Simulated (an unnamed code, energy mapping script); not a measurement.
# GdP in the rock-salt structure: exchange couplings from total energies (isotropic strain to volume × 0.97), part 2 of 2

Wanted: the magnetic order of GdP in the rock-salt structure, its couplings and an estimate of its ordering temperature, by r²SCAN+U (3.9 eV).

r²SCAN with U = 3.9 eV on Gd f, ortho-atomic projectors; plane waves, U on orthogonalised atomic orbitals unless named otherwise, collinear spin, no spin–orbit coupling.

So far. Step 4 (Compensated +− start in cell A (4 atoms)): The run ends antiferromagnetic, 7.52 meV a magnetic atom below the parallel order of its cell (energies taken at zero occupation width, not the printed F). Step 5 (Run 3 (parallel; cell B, 4 atoms)): The run ends ferromagnetic. For each magnetic atom its energy differs from the parallel run of the first cell by -0.58 meV, an error that one common reference would have brought in.

### Step 6. Order 4: compensated +−, cell B of 4 atoms

This order reverses 8 of the 12 neighbours at 4.02 Å, 0 of the 6 neighbours at 5.68 Å and 16 of the 24 neighbours at 6.96 Å, counted for an average magnetic atom.

input.yaml

```yaml
crystal:
  lattice:
    - [0.0, -2.8423134849, -2.8423134849]
    - [0.0, 2.8423134849, -2.8423134849]
    - [5.6846269697, 0.0, 0.0]
  atoms:
    - { symbol: Gd, position: [0.5, 0.5, 0.5], spin: 7.0 }
    - { symbol: Gd, position: [0.0, 0.0, 0.0], spin: -7.0 }
    - { symbol: P, position: [0.5, 0.5, 0.0] }
    - { symbol: P, position: [0.0, 0.0, 0.5] }
magnetization:
  spin_polarized: true
kpoints:
  mp_grid: { grid: [10, 10, 7] }
hamiltonian:
  xc: r2scan
  hubbard:
    sites:
      - { species: Gd, l: f, u_eff: 3.9 }
      - { site: 0, l: f, u_eff: 3.9, starting_ns: [{ spin: up, occupation_matrix: gd1_major }, { spin: down, occupation_matrix: gd1_minor }] }
      - { site: 1, l: f, u_eff: 3.9, starting_ns: [{ spin: up, occupation_matrix: gd1_minor }, { spin: down, occupation_matrix: gd1_major }] }
    projectors: ortho-atomic
    occupation_matrices:
      gd1_major:
        matrix:
          - [0.998, 0.0, 0.0, 0.0, 0.0, 0.0, 0.0]
          - [0.0, 0.998, 0.0, 0.0, 0.0, 0.0, 0.0]
          - [0.0, 0.0, 0.998, 0.0, 0.0, 0.0, 0.0]
          - [0.0, 0.0, 0.0, 0.999, 0.0, 0.0, 0.0]
          - [0.0, 0.0, 0.0, 0.0, 0.999, 0.0, 0.0]
          - [0.0, 0.0, 0.0, 0.0, 0.0, 0.998, 0.0]
          - [0.0, 0.0, 0.0, 0.0, 0.0, 0.0, 0.998]
      gd1_minor:
        matrix:
          - [0.009, 0.0, 0.0, 0.0, 0.0, 0.0, 0.0]
          - [0.0, 0.005, 0.0, 0.0, 0.0, -0.003, 0.0]
          - [0.0, 0.0, 0.005, 0.0, 0.0, 0.0, 0.003]
          - [0.0, 0.0, 0.0, 0.003, 0.0, 0.0, 0.0]
          - [0.0, 0.0, 0.0, 0.0, 0.001, 0.0, 0.0]
          - [0.0, -0.003, 0.0, 0.0, 0.0, 0.007, 0.0]
          - [0.0, 0.0, 0.003, 0.0, 0.0, 0.0, 0.007]
scf:
  occupations: { method: fermi_dirac, width: 0.12 }
output:
  eigenvalues: true
```

The run is started by

```
$ dft run input.yaml --threads 4 --pin off --max-ram 8192MiB --backend cpu --events-out ev --progress --plain --runs-dir out
```

Numbers of over 12 decimals in the logs are rounded to 6 here.

Output:

```text
[...]
Crystal: 4 atoms, lattice volume = 91.849 Å³
Basis set: ecut = 500 eV, 2373 PW (Γ), exchange–correlation on 120×120×180 points (64 copies of the dense FFT grid, shifted against one another)
Bands: 36, of which v1, the nominal top of the filled ones, is band 23 counted from 1 (22 counted from 0)
Symmetry: 8 space group operations
k-points: 124 of 700
[...]
k-point 1 ↑: bands = [... 19 lower, 10.8020, 10.9303, 11.0521, 11.5069, 11.5069, 13.0230, 13.4673, 13.4673, ... 9 higher]
  k-point 2 ↑: bands = [... 19 lower, 10.7587, 10.7587, 11.1792, 11.1792, 11.2458, 12.6579, 13.8847, 14.2458, ... 9 higher]
  k-point 123 ↓: bands = [... 19 lower, 9.1596, 9.2761, 9.4198, 9.4198, 13.8233, 13.8233, 15.2548, 15.2548, ... 9 higher]
Occupation matrices written to <dir>
[key lines of the parts left out:]
SCF converged after 16 iterations
Magnetization: 0.0000 μB (23.0000 up, 23.0000 down)
Free energy (F): -20217.697244 eV
Fermi energy:    11.403045 eV
```

It took 48 s on 4 threads of Arm Neoverse V1, shared host; peak memory 1.3 GiB; 3.2 min of CPU time.

The run ends antiferromagnetic, 0.03 meV a magnetic atom above the parallel order of its cell (energies taken at zero occupation width, not the printed F).

### Step 7. Run 5 (parallel; cell C, 6 atoms)

A new cell needs its own zero of energy.

input.yaml: that of step 6 with these lines changed.

```diff
@@ -3,9 +3,11 @@
     - [0.0, -2.8423134849, -2.8423134849]
-    - [0.0, 2.8423134849, -2.8423134849]
-    - [5.6846269697, 0.0, 0.0]
+    - [-5.6846269697, 0.0, 0.0]
+    - [2.8423134849, 5.6846269697, -2.8423134849]
   atoms:
-    - { symbol: Gd, position: [0.5, 0.5, 0.5], spin: 7.0 }
-    - { symbol: Gd, position: [0.0, 0.0, 0.0], spin: -7.0 }
-    - { symbol: P, position: [0.5, 0.5, 0.0] }
-    - { symbol: P, position: [0.0, 0.0, 0.5] }
+    - { symbol: Gd, position: [0.666666667, 0.666666667, 0.333333333], spin: 7.0 }
+    - { symbol: Gd, position: [0.333333333, 0.333333333, 0.666666667], spin: 7.0 }
+    - { symbol: Gd, position: [0.0, 0.0, 0.0], spin: 7.0 }
+    - { symbol: P, position: [0.666666667, 0.166666667, 0.333333333] }
+    - { symbol: P, position: [0.333333333, 0.833333333, 0.666666667] }
+    - { symbol: P, position: [0.0, 0.5, 0.0] }
 magnetization:
@@ -13,3 +15,3 @@
 kpoints:
-  mp_grid: { grid: [10, 10, 7] }
+  mp_grid: { grid: [10, 10, 10] }
 hamiltonian:
@@ -20,3 +22,4 @@
       - { site: 0, l: f, u_eff: 3.9, starting_ns: [{ spin: up, occupation_matrix: gd1_major }, { spin: down, occupation_matrix: gd1_minor }] }
-      - { site: 1, l: f, u_eff: 3.9, starting_ns: [{ spin: up, occupation_matrix: gd1_minor }, { spin: down, occupation_matrix: gd1_major }] }
+      - { site: 1, l: f, u_eff: 3.9, starting_ns: [{ spin: up, occupation_matrix: gd1_major }, { spin: down, occupation_matrix: gd1_minor }] }
+      - { site: 2, l: f, u_eff: 3.9, starting_ns: [{ spin: up, occupation_matrix: gd1_major }, { spin: down, occupation_matrix: gd1_minor }] }
     projectors: ortho-atomic
```

Output:

```text
[...]
Crystal: 6 atoms, lattice volume = 137.774 Å³
Basis set: ecut = 500 eV, 3493 PW (Γ), exchange–correlation on 120×180×216 points (64 copies of the dense FFT grid, shifted against one another)
Bands: 54, of which v1, the nominal top of the filled ones, is band 35 counted from 1 (34 counted from 0)
Symmetry: 12 space group operations
k-points: 282 of 1000
[...]
k-point 0 ↑: bands = [... 31 lower, 4.5974, 4.5975, 4.5975, 4.6357, 4.6357, 8.1079, 8.1079, 9.0568, ... 15 higher]
  k-point 1 ↑: bands = [... 31 lower, 4.5955, 4.5964, 4.5972, 4.6128, 4.6488, 7.8206, 8.5583, 8.9758, ... 15 higher]
  k-point 2 ↑: bands = [... 31 lower, 4.5899, 4.5921, 4.5933, 4.5966, 4.6395, 7.7452, 8.9256, 9.1114, ... 15 higher]
  k-point 281 ↓: bands = [... 31 lower, 15.4105, 15.5122, 15.5235, 15.5262, 15.5280, 15.5303, 15.5341, 15.5375, ... 15 higher]
Occupation matrices written to <dir>
[key lines of the parts left out:]
SCF converged after 17 iterations
Magnetization: 21.0100 μB (45.0050 up, 23.9950 down)
Free energy (F): -30326.544372 eV
Fermi energy:    11.405035 eV
```

Wall time 3.7 min (4 threads); peak memory 4.3 GiB; 14 min of CPU time.

The run ends ferromagnetic. For each magnetic atom its energy differs from the parallel run of the first cell by 0.11 meV, an error that one common reference would have brought in.

### Step 8. Order 6: uncompensated ++−, cell C of 6 atoms

This order reverses 6.67 of the 12 neighbours at 4.02 Å, 2.67 of the 6 neighbours at 5.68 Å and 8 of the 24 neighbours at 6.96 Å, counted for an average magnetic atom.

input.yaml: that of step 7 with these lines changed.

```diff
@@ -8,3 +8,3 @@
     - { symbol: Gd, position: [0.333333333, 0.333333333, 0.666666667], spin: 7.0 }
-    - { symbol: Gd, position: [0.0, 0.0, 0.0], spin: 7.0 }
+    - { symbol: Gd, position: [0.0, 0.0, 0.0], spin: -7.0 }
     - { symbol: P, position: [0.666666667, 0.166666667, 0.333333333] }
@@ -23,3 +23,3 @@
       - { site: 1, l: f, u_eff: 3.9, starting_ns: [{ spin: up, occupation_matrix: gd1_major }, { spin: down, occupation_matrix: gd1_minor }] }
-      - { site: 2, l: f, u_eff: 3.9, starting_ns: [{ spin: up, occupation_matrix: gd1_major }, { spin: down, occupation_matrix: gd1_minor }] }
+      - { site: 2, l: f, u_eff: 3.9, starting_ns: [{ spin: up, occupation_matrix: gd1_minor }, { spin: down, occupation_matrix: gd1_major }] }
     projectors: ortho-atomic
```

Output:

```text
[...]
Crystal: 6 atoms, lattice volume = 137.774 Å³
Basis set: ecut = 500 eV, 3493 PW (Γ), exchange–correlation on 120×180×216 points (64 copies of the dense FFT grid, shifted against one another)
Bands: 54, of which v1, the nominal top of the filled ones, is band 35 counted from 1 (34 counted from 0)
Symmetry: 4 space group operations
k-points: 282 of 1000
[...]
k-point 1 ↑: bands = [... 31 lower, 9.0495, 9.2900, 9.3630, 9.8234, 11.4762, 11.5593, 11.6673, 12.9277, ... 15 higher]
  k-point 2 ↑: bands = [... 31 lower, 9.1759, 9.2891, 9.4378, 10.1331, 10.8153, 11.0595, 11.3417, 12.4259, ... 15 higher]
  k-point 281 ↓: bands = [... 31 lower, 14.2948, 14.3781, 14.8625, 15.0444, 15.2371, 15.3801, 15.4065, 15.4960, ... 15 higher]
Occupation matrices written to <dir>
[key lines of the parts left out:]
SCF converged after 17 iterations
Magnetization: 7.0034 μB (38.0017 up, 30.9983 down)
Free energy (F): -30326.552962 eV
Fermi energy:    11.408854 eV
```

The job ended after 3.6 min (4 threads; peak memory 4.4 GiB; 14 min of CPU time).

The run ends ferrimagnetic, 2.66 meV a magnetic atom below the parallel order of its cell (energies taken at zero occupation width, not the printed F).

### Step 9. Order 7: parallel, cell D of 6 atoms

A new cell needs its own zero of energy.

This run holds the same structure in another cell (b 5.685 → 4.020 Å, c 6.962 → 8.988 Å, α 114.1 → 102.9°, β 106.8 → 102.9°).

input.yaml: that of step 8 with these lines changed.

```diff
@@ -2,12 +2,12 @@
   lattice:
-    - [0.0, -2.8423134849, -2.8423134849]
-    - [-5.6846269697, 0.0, 0.0]
-    - [2.8423134849, 5.6846269697, -2.8423134849]
+    - [0.0, 2.8423134849, 2.8423134849]
+    - [0.0, 2.8423134849, -2.8423134849]
+    - [-8.5269404546, -2.8423134849, 0.0]
   atoms:
+    - { symbol: Gd, position: [0.0, 0.0, 0.0], spin: 7.0 }
+    - { symbol: Gd, position: [0.333333333, 0.333333333, 0.666666667], spin: 7.0 }
     - { symbol: Gd, position: [0.666666667, 0.666666667, 0.333333333], spin: 7.0 }
-    - { symbol: Gd, position: [0.333333333, 0.333333333, 0.666666667], spin: 7.0 }
-    - { symbol: Gd, position: [0.0, 0.0, 0.0], spin: -7.0 }
-    - { symbol: P, position: [0.666666667, 0.166666667, 0.333333333] }
-    - { symbol: P, position: [0.333333333, 0.833333333, 0.666666667] }
-    - { symbol: P, position: [0.0, 0.5, 0.0] }
+    - { symbol: P, position: [0.833333333, 0.833333333, 0.666666667] }
+    - { symbol: P, position: [0.166666667, 0.166666667, 0.333333333] }
+    - { symbol: P, position: [0.5, 0.5, 0.0] }
 magnetization:
@@ -23,3 +23,3 @@
       - { site: 1, l: f, u_eff: 3.9, starting_ns: [{ spin: up, occupation_matrix: gd1_major }, { spin: down, occupation_matrix: gd1_minor }] }
-      - { site: 2, l: f, u_eff: 3.9, starting_ns: [{ spin: up, occupation_matrix: gd1_minor }, { spin: down, occupation_matrix: gd1_major }] }
+      - { site: 2, l: f, u_eff: 3.9, starting_ns: [{ spin: up, occupation_matrix: gd1_major }, { spin: down, occupation_matrix: gd1_minor }] }
     projectors: ortho-atomic
```

Output:

```text
[...]
Crystal: 6 atoms, lattice volume = 137.774 Å³
Basis set: ecut = 500 eV, 3559 PW (Γ), exchange–correlation on 120×120×288 points (64 copies of the dense FFT grid, shifted against one another)
Bands: 54, of which v1, the nominal top of the filled ones, is band 35 counted from 1 (34 counted from 0)
Symmetry: 24 space group operations
k-points: 171 of 1000
[...]
k-point 1 ↑: bands = [... 31 lower, 4.5736, 4.5802, 4.5968, 4.5969, 4.5969, 8.3007, 8.4004, 10.8430, ... 15 higher]
  k-point 2 ↑: bands = [... 31 lower, 4.5763, 4.5763, 4.5952, 4.5953, 4.5953, 8.4055, 8.5502, 10.8634, ... 15 higher]
  k-point 170 ↓: bands = [... 31 lower, 15.5186, 15.5186, 15.5213, 15.5213, 15.5447, 15.5447, 15.5572, 15.5573, ... 15 higher]
Occupation matrices written to <dir>
[key lines of the parts left out:]
SCF converged after 17 iterations
Magnetization: 21.0091 μB (45.0045 up, 23.9955 down)
Free energy (F): -30326.544248 eV
Fermi energy:    11.403751 eV
```

Elapsed: 2.6 min, on 4 threads; peak memory 2.9 GiB.

The run ends ferromagnetic. For each magnetic atom its energy differs from the parallel run of the first cell by 0.18 meV, an error that one common reference would have brought in.

### Step 10. Order 8: uncompensated ++−, cell D of 6 atoms

This order reverses 5.33 of the 12 neighbours at 4.02 Å, 1.33 of the 6 neighbours at 5.68 Å and 16 of the 24 neighbours at 6.96 Å, counted for an average magnetic atom.

input.yaml: that of step 9 with these lines changed.

```diff
@@ -8,3 +8,3 @@
     - { symbol: Gd, position: [0.333333333, 0.333333333, 0.666666667], spin: 7.0 }
-    - { symbol: Gd, position: [0.666666667, 0.666666667, 0.333333333], spin: 7.0 }
+    - { symbol: Gd, position: [0.666666667, 0.666666667, 0.333333333], spin: -7.0 }
     - { symbol: P, position: [0.833333333, 0.833333333, 0.666666667] }
@@ -23,3 +23,3 @@
       - { site: 1, l: f, u_eff: 3.9, starting_ns: [{ spin: up, occupation_matrix: gd1_major }, { spin: down, occupation_matrix: gd1_minor }] }
-      - { site: 2, l: f, u_eff: 3.9, starting_ns: [{ spin: up, occupation_matrix: gd1_major }, { spin: down, occupation_matrix: gd1_minor }] }
+      - { site: 2, l: f, u_eff: 3.9, starting_ns: [{ spin: up, occupation_matrix: gd1_minor }, { spin: down, occupation_matrix: gd1_major }] }
     projectors: ortho-atomic
```

Output:

```text
[...]
Crystal: 6 atoms, lattice volume = 137.774 Å³
Basis set: ecut = 500 eV, 3559 PW (Γ), exchange–correlation on 120×120×288 points (64 copies of the dense FFT grid, shifted against one another)
Bands: 54, of which v1, the nominal top of the filled ones, is band 35 counted from 1 (34 counted from 0)
Symmetry: 8 space group operations
k-points: 171 of 1000
[...]
k-point 1 ↑: bands = [... 31 lower, 10.7466, 10.7466, 10.8578, 10.8578, 11.0913, 11.5387, 11.5736, 11.7511, ... 15 higher]
  k-point 2 ↑: bands = [... 31 lower, 10.7675, 10.7675, 10.8759, 10.8759, 11.0145, 11.0516, 11.5908, 11.5908, ... 15 higher]
  k-point 170 ↓: bands = [... 31 lower, 11.1058, 12.9815, 13.4544, 15.1598, 15.1678, 15.4688, 15.5205, 15.5209, ... 15 higher]
Occupation matrices written to <dir>
[key lines of the parts left out:]
SCF converged after 17 iterations
Magnetization: 7.0024 μB (38.0012 up, 30.9988 down)
Free energy (F): -30326.548673 eV
Fermi energy:    11.405124 eV
```

It took 2.6 min on 4 threads; peak memory 3 GiB; 10 min of CPU time.

The run ends ferrimagnetic, 1.41 meV a magnetic atom below the parallel order of its cell (energies taken at zero occupation width, not the printed F).

### Step 11. From energies to couplings

Each energy difference is a sum of couplings weighted by the pairs that the order reverses. A few near shells are fitted to the differences by least squares. Energies are those extrapolated to zero occupation width, not the free energies F.

Energies from the parallel order of the same cell:

```
                      order  atoms  energy (meV a magnetic atom)  moments (μB)  moments kept as typed  opposed neighbours at 4.02, 5.68, 6.96 Å
         parallel in cell A      4                          0.00          7.03                    yes                                   0, 0, 0
   compensated +− in cell A      4                         -7.52          7.05                    yes                                  6, 6, 12
         parallel in cell B      4                          0.00          7.03                    yes                                   0, 0, 0
   compensated +− in cell B      4                          0.03          7.03                    yes                                  8, 0, 16
         parallel in cell C      6                          0.00          7.03                    yes                                   0, 0, 0
uncompensated ++− in cell C      6                         -2.66  7.04 to 7.05                    yes                             6.67, 2.67, 8
         parallel in cell D      6                          0.00          7.03                    yes                                   0, 0, 0
uncompensated ++− in cell D      6                         -1.41  7.03 to 7.04                    yes                            5.33, 1.33, 16
```

The Heisenberg fit (each pair counts twice, positive J is ferromagnetic):

```csv
pair,distance (Å),neighbours,J (meV)
Gd–Gd,4.02,12,0.0544
Gd–Gd,5.68,6,-0.630
Gd–Gd,6.96,24,-0.0178
```

Adding the shell at 8.04 Å gives 0.032, -0.63, -0.015 and 0.038 meV and a mean-field temperature of 32.7 K, an exact solve that tests nothing.

In mean field these couplings order at 29.3 K, at q = (0.50, 0.50, 0.50) in fractions of the conventional cell's reciprocal vectors, and give a Curie–Weiss temperature of -27.5 K.

### Step 12. Monte Carlo

Mean field ignores fluctuations and overstates the ordering temperature, so the model is also sampled. The heat capacity peaks where order sets in.

Classical unit spins with these couplings on 8×8×4 copies of a cell that holds the lowest order (512 spins), heat-bath sweeps, cooled from random directions, 1009 sweeps to settle and 3027 measured at each temperature, averaged over 4 runs.

| T (K) | order along the lowest pattern | net moment | heat capacity (k_B a spin) |
| --- | --- | --- | --- |
| 3.51 | 0.46 | 0.01 | 1.05 |
| 6.00 | 0.47 | 0.01 | 1.06 |
| 9.74 | 0.42 | 0.01 | 1.16 |
| 12.2 | 0.38 | 0.02 | 1.28 |
| 14.7 | 0.33 | 0.02 | 1.40 |
| 18.5 | 0.28 | 0.02 | 1.71 |
| 19.7 | 0.26 | 0.02 | 1.88 |
| 21.0 | 0.22 | 0.02 | 1.83 |
| 23.5 | 0.16 | 0.03 | 1.29 |
| 25.9 | 0.12 | 0.03 | 0.73 |
| 29.7 | 0.09 | 0.03 | 0.38 |
| 32.2 | 0.08 | 0.03 | 0.29 |

The smoothed heat capacity peaks at 20.2 K. The order column follows one pattern alone; equivalent domains or another pattern share the rest.

### Step 13. Against the first cell

The first set of orders, under r²SCAN+U (3.9 eV), isotropic strain to volume × 1, took 69 min of CPU time summed over its finished orders (seed run apart), these 67 min.

| quantity | this set | first set |
| --- | --- | --- |
| J at 4.02 Å (4.06 Å in the first set), meV | 0.0544 | 0.0560 |
| J at 5.68 Å (5.74 Å in the first set), meV | -0.630 | -0.656 |
| J at 6.96 Å (7.03 Å in the first set), meV | -0.0178 | -0.0113 |
| ordering temperature, mean field, K | 29.3 | 30.5 |
| heat-capacity peak, Monte Carlo, K | 20.2 | 21.3 |

The coupling that led in the first set goes from -0.656 to -0.630 meV.

### Step 14. Summary of results

| Item | Value |
| --- | --- |
| lowest order tried | compensated +− in cell A |
| largest fitted value, Gd–Gd at 5.68 Å | -0.630 meV |
| ordering temperature, mean field | 29.3 K |
| heat-capacity peak, Monte Carlo | 20.2 K |

In words: Of the orders tried, GdP in the rock-salt structure (isotropic strain to volume × 0.97) prefers the order “compensated +− in cell A” under r²SCAN+U (3.9 eV), with 6 of 12 neighbours at 4.02 Å, 6 of 6 neighbours at 5.68 Å and 12 of 24 neighbours at 6.96 Å opposed, and the heat capacity of the fitted model peaks near 20 K (Monte Carlo, classical spins). The largest fitted coupling is the Gd–Gd pair at 5.68 Å, antiferromagnetic at -0.63 meV. The orders also reverse pairs at 8.04 Å, which are not fitted, so the fitted values hold their part too. With 4 differences for 3 couplings the fit misses by 0.27 meV at most, a small part of the spread. In the fitted orders moments change by up to 0.32 % against the parallel run of the same cell, so their size stays put. Every order is gapless on its mesh at this level. In a metal exchange reaches farther, and a short model of fixed moments is less apt. Monte Carlo puts the peak at 0.69 of the mean-field temperature, since mean field leaves out fluctuations. In tests on simple cubic and body-centred models such peaks lay 5 to 6 % under the bulk value. On cooling, the order along the one computed pattern stays at or under 0.47: the model settles in an equivalent domain, a degenerate mixture or another order. The parallel order holds 7 μB a magnetic atom, spin 3.5; the common factor (S+1)/S would raise the classical 20.2 K to 26.0 K, a correction that often overshoots. The cell was built from a prototype and relaxed before the change was imposed without further relaxation; a distortion that needs a larger cell, or another structure that the compound may prefer, is not captured.

[Logs and program files are shortened in this print: banners, set-up blocks, solver, clock and traceback lines can be left out without a mark of their own.]

[Logs are printed without paths, hosts, clocks, repeated set-up lines and the standing remarks that a program may print on its own settings, such as how far it seeks lower states.]

[Hosts, paths, dates, database ids (printed as entryN), source tags and the programs' standing remarks are cut or masked in the printed files.]

[Where a cell is said to come from a database of computed structures, the database is the Materials Project.]
